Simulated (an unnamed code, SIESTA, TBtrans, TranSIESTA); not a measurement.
# Green-function transport: 3 layers of graphene between Cu(111) leads, 2.25 Å off each face

Aim: how much does the transmission of 3 layers of graphene between Cu(111) leads, 2.25 Å off each face hang on the level of theory? The current runs along the third cell vector; the first and last atoms are layers of the leads.

Program: SIESTA 5.4.2, TranSIESTA 5.4.2, TBtrans 5.4.2 and the unnamed code. Level of theory: PBE, numerical atomic orbitals (DZP), PseudoDojo norm-conserving files converted to PSML; other levels are named step by step, in the first sound run; inputs show where later runs differ. Results are calculated unless marked as measured.

Most raw output is cut from this account.

In doubt: a PseudoDojo file used here is known to give poor structures and forces (steps 2, 3, 4, 6, 7, 8), which bears on pressures, cells, forces and phonons.

## 1. The structure

The cell holds 19 atoms: 13 Cu and 6 C. Cell: a = 2.574 Å, b = 2.574 Å, c = 36.379 Å, α = 90.0°, β = 90.0°, γ = 60.0°. Regions: left electrode layer, 3 atoms (3 Cu); scattering region, 13 atoms (7 Cu and 6 C); right electrode layer, 3 atoms (3 Cu). The structure's axis is c.

Coordinates:

```xyz
19
Lattice="2.5739 0.0000 0.0000 1.2869 2.2290 0.0000 0.0000 0.0000 36.3787" Properties=species:S:1:pos:R:3 pbc="T T T"
Cu    0.0000    0.0000    1.0508
Cu    1.2869    0.7430    3.1523
Cu    2.5739    1.4860    5.2539
Cu    0.0000    0.0000    7.3554
Cu    1.2869    0.7430    9.4570
Cu    2.5739    1.4860   11.5586
C     2.5739    1.4860   13.8086
C     0.0000    0.0000   13.8086
C     1.2869    0.7430   17.1386
C     2.5739    1.4860   17.1386
C     2.5739    1.4860   20.4686
C     0.0000    0.0000   20.4686
Cu    2.5739    1.4860   22.7186
Cu    0.0000    0.0000   24.8201
Cu    1.2869    0.7430   26.9217
Cu    2.5739    1.4860   29.0232
Cu    0.0000    0.0000   31.1248
Cu    1.2869    0.7430   33.2263
Cu    2.5739    1.4860   35.3279
```

## 2. The electrode

The half-infinite leads enter through self-energies, which come from the Hamiltonian of one bulk principal layer. This run also gives the lead's Fermi level, to which the junction is matched.

The input, ELEC.fdf:

```
SystemLabel ELEC
NumberOfAtoms 3
NumberOfSpecies 2
%block ChemicalSpeciesLabel
  1 29 Cu
  2 6 C
%endblock ChemicalSpeciesLabel
LatticeConstant 1.0 Ang
%block LatticeVectors
  2.573869 0.000000 0.000000
  1.286934 2.229036 0.000000
  0.000000 0.000000 6.304665
%endblock LatticeVectors
AtomicCoordinatesFormat Ang
%block AtomicCoordinatesAndAtomicSpecies
  0.000000 0.000000 1.050777 1
  1.286934 0.743012 3.152332 1
  2.573869 1.486024 5.253887 1
%endblock AtomicCoordinatesAndAtomicSpecies
XC.Functional GGA
XC.Authors PBE
PAO.BasisSize DZP
PAO.EnergyShift 0.01 Ry
PAO.SplitNorm 0.15
Mesh.Cutoff 300 Ry
ElectronicTemperature 300 K
Spin non-polarized
MaxSCFIterations 200
SCF.MustConverge true
SCF.DM.Tolerance 0.0001
SCF.H.Tolerance 0.001 eV
SCF.Mixer.Method Pulay
SCF.Mixer.Weight 0.05
SCF.Mixer.History 10
WriteMullikenPop 1
%block kgrid.MonkhorstPack
  10 0 0 0.0
  0 10 0 0.0
  0 0 16 0.0
%endblock kgrid.MonkhorstPack
Diag.ParallelOverK true
TS.HS.Save true
TS.DE.Save true
```

Run with:

```bash
OMP_NUM_THREADS=1 mpirun -n 4 siesta ELEC.fdf > dzp.lead.out
```

This step gave:

```
free energy                                    : -15474.9949 eV
Fermi energy                                   : -1.013 eV
orbitals                                       : 57
largest coupling past the next principal layer : 0 eV
```

SIESTA lists orbital radii in bohr. The longest on the lead's atoms, 6.29 bohr, is 3.33 Å, so two such orbitals overlap up to 6.66 Å; the nearest atoms of layers two apart are 8.54 Å apart. The projectors of the pseudopotentials let the Hamiltonian reach a little farther than the overlap.

A principal layer may touch only the next one. The stored Hamiltonian has no element past the next layer.

## 3. Self-consistent junction, 0 V, case PBE, DZP

This step: PBE, numerical atomic orbitals (DZP), PseudoDojo norm-conserving files converted to PSML; open system by non-equilibrium Green functions (TranSIESTA 5.4.2).

Now the junction itself. A periodic cycle gives a start, then the density is found from Green functions with open boundaries, summed on a complex contour that starts below the deepest valence shell.

The input, DEV.fdf:

```
SystemLabel DEV
NumberOfAtoms 19
NumberOfSpecies 2
%block ChemicalSpeciesLabel
  1 29 Cu
  2 6 C
%endblock ChemicalSpeciesLabel
LatticeConstant 1.0 Ang
%block LatticeVectors
  2.573869 0.000000 0.000000
  1.286934 2.229036 0.000000
  0.000000 0.000000 36.378660
%endblock LatticeVectors
AtomicCoordinatesFormat Ang
%block AtomicCoordinatesAndAtomicSpecies
  0.000000 0.000000 1.050777 1
  1.286934 0.743012 3.152332 1
  2.573869 1.486024 5.253887 1
  0.000000 0.000000 7.355442 1
  1.286934 0.743012 9.456997 1
  2.573869 1.486024 11.558552 1
  2.573869 1.486024 13.808552 2
  0.000000 0.000000 13.808552 2
  1.286934 0.743012 17.138552 2
  2.573869 1.486024 17.138552 2
  2.573869 1.486024 20.468552 2
  0.000000 0.000000 20.468552 2
  2.573869 1.486024 22.718552 1
  0.000000 0.000000 24.820107 1
  1.286934 0.743012 26.921662 1
  2.573869 1.486024 29.023217 1
  0.000000 0.000000 31.124772 1
  1.286934 0.743012 33.226327 1
  2.573869 1.486024 35.327882 1
%endblock AtomicCoordinatesAndAtomicSpecies
XC.Functional GGA
XC.Authors PBE
PAO.BasisSize DZP
PAO.EnergyShift 0.01 Ry
PAO.SplitNorm 0.15
Mesh.Cutoff 300 Ry
ElectronicTemperature 300 K
Spin non-polarized
MaxSCFIterations 200
SCF.MustConverge true
SCF.DM.Tolerance 0.002
SCF.H.Tolerance 0.03 eV
TS.SCF.DM.Tolerance 0.0001
TS.SCF.H.Tolerance 2.205e-04 Ry
SCF.Mixer.Method Pulay
SCF.Mixer.Weight 0.05
SCF.Mixer.History 10
WriteMullikenPop 1
%block kgrid.MonkhorstPack
  10 0 0 0.0
  0 10 0 0.0
  0 0 2 0.0
%endblock kgrid.MonkhorstPack
%block TS.Elecs
  Left
  Right
%endblock TS.Elecs
%block TS.Elec.Left
  HS ELEC.TSHS
  DM-init bulk
  chemical-potential Left
  semi-inf-direction -A3
  electrode-position 1
  bulk true
  Eta 0.0001 eV
  Out-of-core true
  tbt.Out-of-core false
%endblock TS.Elec.Left
%block TS.Elec.Right
  HS ELEC.TSHS
  DM-init bulk
  chemical-potential Right
  semi-inf-direction +A3
  electrode-position end -1
  bulk true
  Eta 0.0001 eV
  Out-of-core true
  tbt.Out-of-core false
%endblock TS.Elec.Right
%block TS.ChemPots
  Left
  Right
%endblock TS.ChemPots
%block TS.ChemPot.Left
  mu V/2
  contour.eq
    begin
      C-Left
      T-Left
    end
%endblock TS.ChemPot.Left
%block TS.Contour.C-Left
  part circle
  from -130.0 eV + V/2 to -10 kT + V/2
  points 40
  method g-legendre
%endblock TS.Contour.C-Left
%block TS.Contour.T-Left
  part tail
  from prev to inf
  points 10
  method g-fermi
%endblock TS.Contour.T-Left
%block TS.ChemPot.Right
  mu -V/2
  contour.eq
    begin
      C-Right
      T-Right
    end
%endblock TS.ChemPot.Right
%block TS.Contour.C-Right
  part circle
  from -130.0 eV - V/2 to -10 kT - V/2
  points 40
  method g-legendre
%endblock TS.Contour.C-Right
%block TS.Contour.T-Right
  part tail
  from prev to inf
  points 10
  method g-fermi
%endblock TS.Contour.T-Right
TS.Elecs.Neglect.Principal true
TS.Contours.Eq.Pole 2.5 eV
%block TS.Contours.nEq
  neq
%endblock TS.Contours.nEq
%block TS.Contour.nEq.neq
  part line
  from -|V|/2 - 5 kT to |V|/2 + 5 kT
  delta 0.02 eV
  method mid-rule
%endblock TS.Contour.nEq.neq
Diag.ParallelOverK true
SaveElectrostaticPotential true
DM.UseSaveDM true
SolutionMethod transiesta
TS.Voltage 0 eV
TS.SCF.dQ.Converge false
TS.Contours.nEq.Eta 0.005 eV
```

Run with:

```bash
OMP_NUM_THREADS=1 mpirun -n 4 siesta DEV.fdf > dzp.scf0.out
```

Numbers from this step:

```
orbitals                         : 325
excess charge of the open region : 4.81e-4 e
```

The open region is not held to a fixed charge; it ends 4.8e-4 electron over neutrality, which is small.

## 4. T(E) at 0 V, case PBE, DZP

This step: PBE, numerical atomic orbitals (DZP), PseudoDojo norm-conserving files converted to PSML; open system by non-equilibrium Green functions (TBtrans 5.4.2).

With the Hamiltonian fixed, the transmission follows on an energy grid along the real axis; no further self-consistency is needed.

The input, TBT.fdf:

```
TS.Voltage 0 eV
%block TBT.k
  20 0 0 0.0
  0 20 0 0.0
  0 0 1 0.0
%endblock TBT.k
%block TBT.Contour.line
  from -1.02 eV to 1.02 eV
  delta 0.04 eV
  method mid-rule
%endblock TBT.Contour.line
TBT.T.Bulk true
TBT.DOS.Gf true
TBT.T.Eig 0
TBT.Elecs.Eta 0.0001 eV
%include DEV.fdf
```

Run with:

```bash
OMP_NUM_THREADS=1 mpirun -n 4 tbtrans TBT.fdf > dzp.tbt0.out
```

This step gave:

```yaml
transmission_at_the_fermi_level: 9.21e-4
open_channels_of_the_lead: 0.8022
conductance: 8.87e-4 G₀
conductance_per_area: 1.20e12 S/m²
```

One spin. Table of transmission by energy, zero at the Fermi level:

```csv
energy (eV),transmission
-1.000,4.8e-4
-0.920,5.0e-4
-0.880,5.1e-4
-0.800,5.3e-4
-0.720,6.8e-4
-0.640,7.5e-4
-0.600,7.9e-4
-0.520,8.9e-4
-0.440,0.00110
-0.360,0.00130
-0.320,0.00139
-0.280,0.00143
-0.240,0.00140
-0.160,0.00119
-0.120,0.00104
-0.040,0.00105
0.000,9.2e-4
0.040,7.6e-4
0.120,5.6e-4
0.160,4.9e-4
0.240,4.1e-4
0.320,3.8e-4
0.360,3.7e-4
0.440,3.9e-4
0.520,4.5e-4
0.600,6.9e-4
0.640,9.6e-4
0.720,0.00135
0.800,0.00187
0.880,0.00275
0.920,0.00344
1.000,0.00604
```

At the mean Fermi level; k in fractions of b1, b2. Transmission by k, the first 40 of 202 rows:

```csv
k1,k2,weight,t
-0.45,-1.98e-17,0.005,1.16e-4
-0.4,3.68e-18,0.005,9.82e-6
-0.35,-1.00e-17,0.005,3.13e-4
-0.3,-6.07e-18,0.005,6.18e-4
-0.25,-3.05e-18,0.005,8.17e-4
-0.2,1.84e-18,0.005,8.74e-4
-0.15,-3.04e-18,0.005,7.02e-4
-0.1,9.21e-19,0.005,1.44e-4
-0.05,4.61e-19,0.005,3.85e-13
0,0,0.0025,1.79e-13
0.5,6.10e-18,0.0025,0.01133
-0.45,0.05,0.005,0.007848
-0.4,0.05,0.005,2.69e-5
-0.35,0.05,0.005,1.42e-4
-0.3,0.05,0.005,4.75e-4
-0.25,0.05,0.005,7.24e-4
-0.2,0.05,0.005,8.61e-4
-0.15,0.05,0.005,8.41e-4
-0.1,0.05,0.005,5.55e-4
-0.05,0.05,0.005,1.45e-11
0,0.05,0.005,3.85e-13
0.05,0.05,0.005,3.85e-13
0.1,0.05,0.005,1.44e-11
0.15,0.05,0.005,5.55e-4
0.2,0.05,0.005,8.41e-4
0.25,0.05,0.005,8.61e-4
0.3,0.05,0.005,7.23e-4
0.35,0.05,0.005,4.75e-4
0.4,0.05,0.005,1.42e-4
0.45,0.05,0.005,2.68e-5
0.5,0.05,0.005,0.007858
-0.45,0.1,0.005,0.01702
-0.4,0.1,0.005,7.14e-4
-0.35,0.1,0.005,2.73e-5
-0.3,0.1,0.005,3.17e-4
-0.25,0.1,0.005,5.93e-4
-0.2,0.1,0.005,7.83e-4
-0.15,0.1,0.005,8.74e-4
-0.1,0.1,0.005,8.20e-4
-0.05,0.1,0.005,5.55e-4
```

Mulliken DOS an atom, one spin over height of the atomic layer and energy from the Fermi level.

Values in states/eV, 22 rows by 10 columns, each cell a mean:
```
0.126 0.135 0.105 0.046 0.023 0.045 0.097 0.131 0.126 0.109
0.143 0.130 0.104 0.043 0.012 0.041 0.097 0.131 0.146 0.121
0.155 0.120 0.103 0.041 0.008 0.039 0.096 0.126 0.165 0.148
0.155 0.108 0.102 0.038 0.006 0.037 0.095 0.116 0.175 0.186
0.137 0.097 0.101 0.032 0.004 0.032 0.094 0.103 0.154 0.174
0.122 0.091 0.101 0.028 0.037 0.029 0.095 0.095 0.129 0.126
0.118 0.089 0.102 0.024 0.002 0.025 0.096 0.092 0.123 0.116
0.116 0.092 0.104 0.022 0.002 0.025 0.100 0.094 0.123 0.115
0.116 0.097 0.107 0.022 0.002 0.025 0.106 0.101 0.125 0.123
0.116 0.108 0.111 0.021 0.002 0.027 0.116 0.113 0.126 0.130
0.121 0.125 0.117 0.022 0.002 0.030 0.132 0.135 0.129 0.128
0.137 0.152 0.124 0.021 0.002 0.034 0.155 0.169 0.145 0.117
0.184 0.190 0.131 0.021 0.002 0.030 0.162 0.205 0.194 0.133
0.224 0.197 0.129 0.021 0.002 0.027 0.162 0.208 0.243 0.228
0.152 0.150 0.117 0.019 0.001 0.022 0.141 0.150 0.164 0.165
0.137 0.147 0.117 0.019 0.001 0.017 0.127 0.134 0.140 0.145
0.132 0.145 0.111 0.016 0.001 0.014 0.117 0.137 0.134 0.145
0.130 0.157 0.113 0.016 0.001 0.012 0.117 0.155 0.134 0.146
0.155 0.206 0.129 0.018 0.001 0.011 0.123 0.191 0.145 0.147
0.217 0.269 0.123 0.012 0.001 0.011 0.133 0.269 0.215 0.149
0.259 0.260 0.114 0.012 0.001 0.010 0.121 0.260 0.279 0.262
0.163 0.189 0.098 0.011 0.001 0.009 0.101 0.176 0.162 0.166
```
Columns: height of the atomic layer (Å) from 7.36 to 29.0 (not evenly spaced); rows upwards: energy from the Fermi level (eV) from -1 to 1.

One spin. Table of open channels of the lead by energy, zero at the Fermi level:

energy (eV), open channels of the lead and a bar from the least value:
```
   -1.000      0.617 
   -0.920      0.652 ####
   -0.880      0.682 #######
   -0.800      0.682 #######
   -0.720      0.712 ###########
   -0.640      0.712 ###########
   -0.600      0.712 ###########
   -0.520      0.697 #########
   -0.440      0.727 #############
   -0.360      0.727 #############
   -0.320      0.757 ################
   -0.240      0.802 #####################
   -0.160      0.802 #####################
   -0.120      0.802 #####################
   -0.040      0.802 #####################
    0.000      0.802 #####################
    0.040      0.802 #####################
    0.120      0.802 #####################
    0.160      0.787 ####################
    0.240      0.787 ####################
    0.320      0.787 ####################
    0.360      0.787 ####################
    0.440      0.817 #######################
    0.520      0.817 #######################
    0.600      0.877 ##############################
    0.640      0.847 ###########################
    0.720      0.847 ###########################
    0.800      0.847 ###########################
    0.880      0.847 ###########################
    0.920      0.847 ###########################
    1.000      0.832 #########################
```

One spin; device region. The density of states, device by energy, zero at the Fermi level; read off at these points:

```csv
energy (eV),"density of states, device (states/eV)"
-1.000,1.05
-0.960,1.09
-0.880,1.68
-0.840,1.82
-0.800,1.46
-0.720,1.22
-0.680,1.12
-0.640,1.05
-0.560,0.969
-0.520,0.937
-0.440,1.04
-0.400,1.01
-0.360,0.986
-0.280,1.28
-0.240,1.58
-0.200,1.50
-0.120,1.24
-0.080,1.16
-0.040,1.11
0.000,1.04
0.040,0.999
0.080,0.962
0.120,0.932
0.200,0.886
0.240,0.869
0.280,0.854
0.360,0.831
0.400,0.821
0.440,0.854
0.520,1.05
0.560,0.872
0.640,1.08
0.680,1.10
0.720,1.10
0.800,1.09
0.840,1.08
0.880,1.07
0.960,1.05
1.000,1.06
```

The conductance is 8.9e-4 G0. By hand: With G0 = 2e²/h = 77.48 µS, G = 8.9e-4 × 77.48 µS = 0.0687 µS, a resistance of 14.6 MΩ a cell. Per area that is a resistance of 0.835 Ω µm². The largest transmission lies at k = (-0.45, 0.10), 0.017.

## 5. The same cell by plane waves

This step: PBE, plane waves with PAW; transmission by layers (unnamed code).

Plane waves have no basis tied to the atoms, so this run checks the orbital bases from outside. It uses PAW potentials and a periodic cell whose end atoms stand for the leads. Level: PBE, plane waves with PAW; transmission by layers.

The input, input.yaml:

```yaml
crystal:
  lattice:
    - [2.5738686835, 0.0, 0.0]
    - [1.2869343418, 2.2290356659, 0.0]
    - [0.0, 0.0, 36.3786597582]
  atoms:
    - { symbol: Cu, position: [0.0, 0.0, 0.0288844476] }
    - { symbol: Cu, position: [0.333333333, 0.333333333, 0.0866533427] }
    - { symbol: Cu, position: [0.666666667, 0.666666667, 0.1444222378] }
    - { symbol: Cu, position: [0.0, 0.0, 0.2021911329] }
    - { symbol: Cu, position: [0.333333333, 0.333333333, 0.259960028] }
    - { symbol: Cu, position: [0.666666667, 0.666666667, 0.3177289231] }
    - { symbol: C, position: [0.666666667, 0.666666667, 0.3795783704] }
    - { symbol: C, position: [0.0, 0.0, 0.3795783704] }
    - { symbol: C, position: [0.333333333, 0.333333333, 0.4711155524] }
    - { symbol: C, position: [0.666666667, 0.666666667, 0.4711155524] }
    - { symbol: C, position: [0.666666667, 0.666666667, 0.5626527345] }
    - { symbol: C, position: [0.0, 0.0, 0.5626527345] }
    - { symbol: Cu, position: [0.666666667, 0.666666667, 0.6245021818] }
    - { symbol: Cu, position: [0.0, 0.0, 0.6822710769] }
    - { symbol: Cu, position: [0.333333333, 0.333333333, 0.740039972] }
    - { symbol: Cu, position: [0.666666667, 0.666666667, 0.7978088671] }
    - { symbol: Cu, position: [0.0, 0.0, 0.8555777622] }
    - { symbol: Cu, position: [0.333333333, 0.333333333, 0.9133466573] }
    - { symbol: Cu, position: [0.666666667, 0.666666667, 0.9711155524] }
kpoints:
  mp_grid: { grid: [10, 10, 1] }
hamiltonian:
  xc: pbe
scf:
  occupations: { method: fermi_dirac, width: 0.05 }
output:
  transmission: { leads: [[0, 3]], e_range: [-1.0, 1.0], de: 0.04, kmesh: [20, 20] }
  write_potential: true
  write_density: true
  volumetric_format: npy
```

Run with:

```bash
dft run input.yaml --threads 4 --pin off --max-ram 16384MiB --backend cpu --events-out ev --progress --plain --runs-dir out
```

It took 57 s on 4 threads; peak memory 1.1 GiB.

Numbers from this step:

| Item | Value |
| --- | --- |
| free energy | -87630.8196 eV |
| transmission at the Fermi level | 8.70e-4 |

One spin. Table of transmission by energy, zero at the Fermi level:

```csv
energy (eV),transmission
-1.000,5.2e-4
-0.960,5.2e-4
-0.880,5.4e-4
-0.840,5.5e-4
-0.800,5.6e-4
-0.720,7.1e-4
-0.680,7.3e-4
-0.640,7.5e-4
-0.560,8.3e-4
-0.520,8.7e-4
-0.440,0.00107
-0.400,0.00116
-0.360,0.00125
-0.280,0.00139
-0.240,0.00137
-0.200,0.00130
-0.120,0.00103
-0.080,8.9e-4
-0.040,9.2e-4
0.000,8.7e-4
0.040,7.5e-4
0.080,6.4e-4
0.120,5.5e-4
0.200,4.8e-4
0.240,4.5e-4
0.280,4.4e-4
0.360,4.5e-4
0.400,4.6e-4
0.440,4.9e-4
0.520,6.1e-4
0.560,0.00185
0.640,0.00192
0.680,0.00192
0.720,0.00202
0.800,0.00261
0.840,0.00314
0.880,0.00386
0.960,0.00630
1.000,0.0101
```

One spin. The open channels of the lead by energy, zero at the Fermi level:

```csv
energy (eV),open channels of the lead
-1.000,0.618
-0.920,0.652
-0.800,0.682
-0.720,0.713
-0.600,0.713
-0.520,0.698
-0.440,0.728
-0.320,0.757
-0.240,0.802
-0.160,0.802
-0.040,0.802
0.000,0.802
0.040,0.802
0.160,0.787
0.240,0.787
0.320,0.787
0.440,0.818
0.520,0.848
0.600,0.877
0.720,0.833
0.800,0.848
0.920,0.848
1.000,0.833
```

The transmission at the Fermi level is 8.7e-4.

## 6. The junction at zero bias, case basis SZ

This step: PBE, numerical atomic orbitals (SZ), PseudoDojo norm-conserving files converted to PSML; open system by non-equilibrium Green functions (TranSIESTA 5.4.2).

Changed here: basis SZ. A smaller basis is cheaper as a rule and a larger one more complete; the conductance shows what that is worth. The electrode was run again at this level first.

Edit DEV.fdf of step 3 so:

```diff
@@ -37,3 +37,3 @@
 XC.Authors PBE
-PAO.BasisSize DZP
+PAO.BasisSize SZ
 PAO.EnergyShift 0.01 Ry
```

Run with:

```bash
OMP_NUM_THREADS=1 mpirun -n 4 siesta DEV.fdf > sz.scf0.out
```

The open region is not held to a fixed charge; it ends 8.4e-4 electron over neutrality, which is small.

## 7. Transmission at zero bias, case basis SZ

This step: PBE, numerical atomic orbitals (SZ), PseudoDojo norm-conserving files converted to PSML; open system by non-equilibrium Green functions (TBtrans 5.4.2).

TBT.fdf is that of step 4.

Run with:

```bash
OMP_NUM_THREADS=1 mpirun -n 4 tbtrans TBT.fdf > sz.tbt0.out
```

One spin. The transmission by energy, zero at the Fermi level:

```csv
energy (eV),transmission
-1.000,8.3e-5
-0.920,8.0e-5
-0.800,7.6e-5
-0.720,7.3e-5
-0.600,6.9e-5
-0.520,6.7e-5
-0.440,6.4e-5
-0.320,6.1e-5
-0.240,5.9e-5
-0.160,5.7e-5
-0.040,0.0107
0.000,1.7e-4
0.040,6.6e-5
0.160,5.8e-5
0.240,7.5e-5
0.320,2.6e-4
0.440,3.3e-4
0.520,2.5e-4
0.600,4.2e-4
0.720,0.00146
0.760,0.00375
0.800,1.9e-4
0.920,2.1e-4
1.000,6.1e-5
```

The conductance is 0.00112 G0, 27 % over that of the case PBE, DZP. That is a thermal mean; T at the Fermi level itself gives 1.7e-4 G0, and T(E) is not smooth near it. One point of the energy grid, at -0.04 eV, carries about 97 % of the thermally weighted sum, so the grid doesn't resolve T(E) there and the value is uncertain. Per area that is a resistance of 0.660 Ω µm².

## 8. The junction at zero bias, case basis TZP

This step: PBE, numerical atomic orbitals (TZP), PseudoDojo norm-conserving files converted to PSML; open system by non-equilibrium Green functions (TranSIESTA 5.4.2).

Changed here: basis TZP. A smaller basis is cheaper as a rule and a larger one more complete; the conductance shows what that is worth. The electrode was run again at this level first.

Edit DEV.fdf of step 6 so:

```diff
@@ -37,3 +37,3 @@
 XC.Authors PBE
-PAO.BasisSize SZ
+PAO.BasisSize TZP
 PAO.EnergyShift 0.01 Ry
```

Run with:

```bash
OMP_NUM_THREADS=1 mpirun -n 4 siesta DEV.fdf > tzp.scf0.out
```

The open region is not held to a fixed charge; it ends 7.9e-5 electron under neutrality, which is small.

(Continued in part 2 of 2.)

[Logs are printed without paths, hosts, clocks, repeated set-up lines and the standing remarks that a program may print on its own settings, such as how far it seeks lower states.]

[Hosts, paths, dates, database ids (printed as entryN), source tags and the programs' standing remarks are cut or masked in the printed files.]
